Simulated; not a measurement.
Consider ZrS2/ZrSe2 (heterobilayer).

The cell holds 6 atoms: 2 Zr, 2 S and 2 Se. Its edges and angles: a = 3.701 Å, b = 3.701 Å, c = 41.300 Å, α = 90.0°, β = 90.0°, γ = 120.0°. Regions: layer 1 (ZrS2), 3 atoms (1 Zr and 2 S); layer 2 (ZrSe2), 3 atoms (1 Zr and 2 Se). Vacuum lies along c.

```xyz
6
Lattice="3.7013 0.0000 0.0000 -1.8507 3.2055 0.0000 0.0000 0.0000 41.3000" Properties=species:S:1:pos:R:3
Zr    0.0000    0.0000   17.5626
S     0.0000    2.1370   18.9933
S     1.8507    1.0685   16.1304
Zr    0.0000    2.1370   23.5545
Se    0.0000    0.0000   25.1696
Se    1.8507    1.0685   21.9432
```

The structure was relaxed with PBE-D3(BJ). The runs that relaxed it are not among those shown.

Gaps computed with an electronic-structure code without a self-energy: PBE 0.19 eV and HSE06 0.83 eV.

Q: Estimate the G0W0@PBE gap with 6×6×1 mesh, 722 empty bands, screening to 75 eV, PAW set soft_1 files.

About 0.89 eV: on its mesh the run moves the gap from 0.19 eV by +0.70 eV. Among the scalar-relativistic levels given, HSE06 is nearest (−0.06 eV). Bands and cutoff are finite, so the gap is not at the basis limit. The miss can reach some tenths of an eV and take either sign; the mesh is an error of its own. The mesh in the plane is coarse for a sheet; gap and any exciton binding can still move on denser ones. The many-body steps are scalar-relativistic: spin-orbit coupling is not in them.

What the underlying runs cost (ZrSeS, 6 atoms, k-mesh 6×6×1, cutoff 420 eV), all on 8 threads of Arm Neoverse V1, shared host:

| run | level | empty bands | screening cutoff | frequencies | wall time |
| --- | --- | --- | --- | --- | --- |
| SCF and bands | PBE | – | – | – | 7 s |
| G0W0 | PBE | 722 | 75 eV | contour deformation | 14 min |
| SCF and bands | HSE06 | – | – | – | 99 s |

[Paths, hosts, dates, memory and timing lines, banners, echoed tables and standing remarks are left out of the program output.]

[Logs are printed without paths, hosts, clocks, repeated set-up lines and the standing remarks that a program may print on its own settings, such as how far it seeks lower states.]

[Runs of the session that timed out or met a known fault of the program may be left out.]

[Cells called generated may have been cut or substituted from an entry of the Crystallography Open Database or the Materials Project.]

[Hosts, paths, dates, database ids (printed as entryN), source tags and the programs' standing remarks are cut or masked in the printed files.]
